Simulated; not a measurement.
# Simulated STM of Pb(111)-(2x2)-Cl, bridge site, part 4 of 4

What would an STM show on Pb(111)-(2x2)-Cl, bridge site at several biases?

Plane-wave DFT, PBE, built-in PAW (the session's first sound run).

So far, work function, upper face (eV): step 2 (relaxation, PBE) 5.20; step 3 (images and spectra, PBE) 5.21; step 4 (another functional: hamiltonian.xc = "rpbe") 5.09; step 5 (another functional: hamiltonian.xc = "r2scan") 5.31.

**6. A changed input**

This step: plane-wave DFT, PBE, built-in PAW; Tersoff-Hamann images.

A run with a changed input: it repeats the earlier run that gave the images with kpoints.mp_grid.grid from [12, 12, 1] to [3, 3, 1]; its output block differs too.

input.yaml

```yaml
crystal:
  lattice:
    - [7.0003571337, 0.0, 0.0]
    - [3.5001785669, 6.0624871134, 0.0]
    - [0.0, 0.0, 27.3994673425]
  atoms:
    - { symbol: Pb, position: [0.0, 0.0, 0.3102250089] }
    - { symbol: Pb, position: [0.0, 0.5, 0.3102250089] }
    - { symbol: Pb, position: [0.5, 0.0, 0.3102250089] }
    - { symbol: Pb, position: [0.5, 0.5, 0.3102250089] }
    - { symbol: Pb, position: [0.166666665, 0.16666667, 0.4145293662] }
    - { symbol: Pb, position: [0.166666665, 0.66666667, 0.4145293662] }
    - { symbol: Pb, position: [0.666666665, 0.16666667, 0.4145293662] }
    - { symbol: Pb, position: [0.666666665, 0.66666667, 0.4145293662] }
    - { symbol: Pb, position: [0.3372939969, 0.3342560464, 0.5236088252] }
    - { symbol: Pb, position: [0.331308963, 0.8373820741, 0.5257321439] }
    - { symbol: Pb, position: [0.8284499566, 0.3342560464, 0.5236088252] }
    - { symbol: Pb, position: [0.8375230682, 0.8249538637, 0.5213379426] }
    - { symbol: Pb, position: [0.0018581289, -0.0045841354, 0.6336191102] }
    - { symbol: Pb, position: [-0.0011691531, 0.5023383061, 0.6256625658] }
    - { symbol: Pb, position: [0.5027260065, -0.0045841354, 0.6336191102] }
    - { symbol: Pb, position: [0.5044308462, 0.4911383076, 0.6280045148] }
    - { symbol: Cl, position: [0.2481973946, 0.0036052109, 0.715787568] }
kpoints:
  mp_grid: { grid: [3, 3, 1] }
hamiltonian:
  xc: pbe
scf:
  occupations: { method: fermi_dirac, width: 0.05 }
  convergence: { dr2_threshold: 1.0e-09 }
  n_extra_bands: 33
efield:
  axis: 3
  dipole_correction: true
  ramp_position: 0.97
  ramp_width: 0.06
output:
  band_densities: [{ e_range: [-1.0, 0] }, { e_range: [0, 1.0] }]
  write_potential: true
  write_density: true
  volumetric_format: npy
```

Run with:

```bash
$ dft run input.yaml --threads 4 --pin off --max-ram 12288MiB --backend cpu --events-out ev --progress --plain --runs-dir out
```

Numbers of over 12 decimals in the logs are rounded to 6 here.

The program printed:

```text
[...]
Crystal: 17 atoms, lattice volume = 1162.822 Å³
Basis set: ecut = 420 eV, 22765 PW (Γ)
Bands: 149, of which v1, the nominal top of the filled ones, is band 116 counted from 1 (115 counted from 0)
Symmetry: 2 space group operations
[...]
k-points: 4 of 9 (time reversal used)
[...]
SCF iter   1: F=—  HF=-191581.848934 eV  |F-HF|=—  |Δ(HF+E_count)|=         —  Δρ=1.68e-3  dr2=3.89e-1  ethr=1.77e-3  p=-0.273 e·Å  D=-4.25e-2 V/Å  ΔV_dip=1.16 eV  dr2_dipole=1.97e-1  V_vac-E_F(+/−)=4.84/3.68 eV  ⟨swp⟩=7.0  Hψ=2415  notcnv=0  defer=42
[...]
SCF iter  10: F=-191581.823533 eV  HF=-191581.823533 eV  |F-HF|=1.46e-10  |Δ(HF+E_count)|=   1.16e-9  Δρ=1.82e-7  dr2=6.58e-10  ethr=1.00e-12  p=-0.322 e·Å  D=-5.00e-2 V/Å  ΔV_dip=1.37 eV  dr2_dipole=1.75e-11  V_vac-E_F(+/−)=5.19/3.82 eV  ⟨swp⟩=14.0  Hψ=3860  notcnv=0
SCF 1 converged in 10 iterations: F = -191581.823533 eV  dr2 = 6.58e-10
[...]
SCF converged after 10 iterations
Free energy (F): -191581.823533 eV
[...]
Internal energy: -191581.703711 eV  (E = F + TS)
E sigma→0 (E₀):  -191581.763622 eV
Entropy (-TS):   -0.119822 eV (-7.048 meV/atom)
Fermi energy:    2.158449 eV
Dipole field:    D = -0.050040 V/Å  (p = -0.321567 e·Å, saw-weighted, corrected)
Work function:   Φ+ = 5.1945 eV   Φ− = 3.8235 eV
[...]
--- Band table (eV) ---
  k-point 0: bands = [... 112 lower, 0.2388, 1.0305, 2.8745, 2.9948, 3.0682, 3.1601, 3.2944, 3.3172, ... 29 higher]
  k-point 1: bands = [... 112 lower, 1.3774, 1.7354, 2.0987, 2.1340, 2.2580, 2.7601, 2.7746, 2.9968, ... 29 higher]
  k-point 2: bands = [... 112 lower, 1.2710, 1.7134, 2.0680, 2.1025, 2.2551, 2.7290, 2.8323, 3.0028, ... 29 higher]
  k-point 3: bands = [... 112 lower, 1.7821, 1.8588, 2.0649, 2.0784, 2.2907, 2.4899, 2.5555, 2.6130, ... 29 higher]
--- Band densities, each state counted as filled ---
  window                                       electrons  max residual (eV)  cut levels
  e_range: [-1, 0]                              8.888889             5.4e-7           0
  e_range: [0, 1]                              10.444444             6.5e-5           0
```

Run time: 19 s. Hardware: 4 threads of AMD EPYC 9R14 (Zen 4), shared host; peak memory 3.1 GiB.

| quantity | this run | earlier run | difference |
| --- | --- | --- | --- |
| work function, upper face (eV) | 5.195 | 5.207 | -0.013 |
| work function, lower face (eV) | 3.823 | 3.800 | 0.023 |
| dipole along the normal (e·Å) | -0.3216 | -0.3301 | 0.0085 |
| decay constant at -1 V (Å⁻¹) | 1.334 | 1.330 | 0.0034 |
| corrugation at -1 V, setpoint from 3 Å (Å) | 1.557 | 1.604 | -0.047 |
| decay constant at +1 V (Å⁻¹) | 1.280 | 1.256 | 0.024 |
| corrugation at +1 V, setpoint from 3 Å (Å) | 1.392 | 1.402 | -0.0097 |

What moves beyond 0.01 in its unit (for the dipole 0.5 % and 5e-5 e·Å, for corrugations under 0.1 Å a tenth of their size): dipole along the normal (+0.00851 e·Å), corrugation at -1 V, setpoint from 3 Å (-0.047 Å), decay constant at +1 V (+0.0242 Å⁻¹), work function, lower face (+0.0233 eV) and work function, upper face (-0.013 eV).

The change shows in the results, which are not taken further.

**7. The same run with other settings**

An input spoilt on purpose, to show how the run answers: it repeats the earlier run that gave the images with efield.axis from 3 to 1, and scf.max_iter set to 75; its output block differs too.

Edit input.yaml of step 6 so:

```diff
@@ -24,3 +24,3 @@
 kpoints:
-  mp_grid: { grid: [3, 3, 1] }
+  mp_grid: { grid: [12, 12, 1] }
 hamiltonian:
@@ -31,4 +31,5 @@
   n_extra_bands: 33
+  max_iter: 75
 efield:
-  axis: 3
+  axis: 1
   dipole_correction: true
```

The program printed:

```text
scf.n_extra_bands = 33 over 116 filled bands (N_el = 231.0): the run solves 149 bands
Engine: dft, x86_64-unknown-linux-gnu
Pseudopotentials: kind: paw
Pseudopotential: Pb, paw, valence charge 14, recommended cutoff 420 eV (normal), Pb.paw
Pseudopotential: Cl, paw, valence charge 7, recommended cutoff 420 eV (normal), Cl.paw
Functional definition: PBE
  parameter kappa = 0.804
  parameter beta = 0.066725
  exchange = pbe_x(kappa = kappa, mu = beta*pi^2/3)
  correlation = pbe_c(beta = beta)
Crystal: 17 atoms, lattice volume = 1162.822 Å³
Basis set: ecut = 420 eV, 22765 PW (Γ)
Bands: 149, of which v1, the nominal top of the filled ones, is band 116 counted from 1 (115 counted from 0)
Symmetry: 1 space group operations
k-points: 74 of 144 (time reversal used)
Non-local potential: Pb, projectors of the file, l = 0: 2, l = 1: 2, l = 2: 2, l = 3: 2
Non-local potential: Cl, projectors of the file, l = 0: 2, l = 1: 2, l = 2: 2
PAW form: soft (Blöchl's): semilocal exchange-correlation on the pseudo side does not see the compensation charge
PAW one-centre angular grid: Pb, 590 points (default); XC on 64 Gauss nodes
PAW one-centre angular grid: Cl, 110 points (default); XC on 64 Gauss nodes
Initial density: superposition of atomic densities (neutral atoms: chi_scale 0, normalization atom), corrected by the library's trained network
Initial wavefunctions: pseudopotential atomic-orbital guess
Functional: x = pbe(κ = 0.804, μ = 0.219515), c = pbe(β = 0.066725)
Error: efield: ion 0 (Pb) at fractional coordinate 0.0000 along the field axis lies inside the sawtooth ramp with 2 of the planes that the density is read on at each end, [0.9283, 0.0717] — the ramp must sit in vacuum (an ion there feels the fictitious reversed slope); set or move the ramp (efield.ramp_position / ramp_width) or move the geometry
```

The job ended after 1.2 s (4 threads; peak memory 4.5 GiB).

The program refused the input before any cycle.

The program's message: “Error: efield: ion 0 (Pb) at fractional coordinate 0.0000 along the field axis lies inside the sawtooth ramp with 2 of the planes that the density is read on at each end, [0.9283, 0.0717] — the ramp m …”

The fault put into the input: the field along an axis without vacuum.

**8. Summary of results**

| Item | Value |
| --- | --- |
| work function | 5.21 eV |
| filled states, sample bias -0.3 V, setpoint the mean density at 3 Å | corrugation 1.9 Å, highest over Cl |
| filled states, sample bias -0.3 V, setpoint the mean density at 5 Å | corrugation 1.4 Å, highest over Cl |
| filled states, sample bias -1 V, setpoint the mean density at 3 Å | corrugation 1.6 Å, highest over Cl |
| filled states, sample bias -1 V, setpoint the mean density at 5 Å | corrugation 1.2 Å, highest over Cl |
| filled states, sample bias -2 V, setpoint the mean density at 3 Å | corrugation 1.6 Å, highest over Cl |
| filled states, sample bias -2 V, setpoint the mean density at 5 Å | corrugation 1.1 Å, highest over Cl |
| empty states, sample bias +0.3 V, setpoint the mean density at 3 Å | corrugation 1.9 Å, highest over Cl |
| empty states, sample bias +0.3 V, setpoint the mean density at 5 Å | corrugation 1.4 Å, highest over Cl |
| empty states, sample bias +1 V, setpoint the mean density at 3 Å | corrugation 1.4 Å, highest over Cl |
| empty states, sample bias +1 V, setpoint the mean density at 5 Å | corrugation 1.0 Å, highest over Cl |
| empty states, sample bias +2 V, setpoint the mean density at 3 Å | corrugation 1.1 Å, highest over Cl |
| empty states, sample bias +2 V, setpoint the mean density at 5 Å | corrugation 0.72 Å, highest over Cl |

In words: The bright spots lie over Cl in the filled states and over Cl in the empty states, with corrugations from 0.72 to 1.9 Å. Between 3 and 5 Å the density falls as exp(−2κz) with κ from 1.07 to 1.37 Å⁻¹, so the current drops by a factor of 8.6 to 15 per ångström. The Tersoff-Hamann model takes an s-wave tip and leaves out forces between tip and sample. The in-plane cell was held at the value typed in, not relaxed. Spin-orbit coupling is left out, which matters for the bands of elements this heavy.

[Logs are printed without paths, hosts, clocks, repeated set-up lines and the standing remarks that a program may print on its own settings, such as how far it seeks lower states.]

[Hosts, paths, dates, database ids (printed as entryN), source tags and the programs' standing remarks are cut or masked in the printed files.]
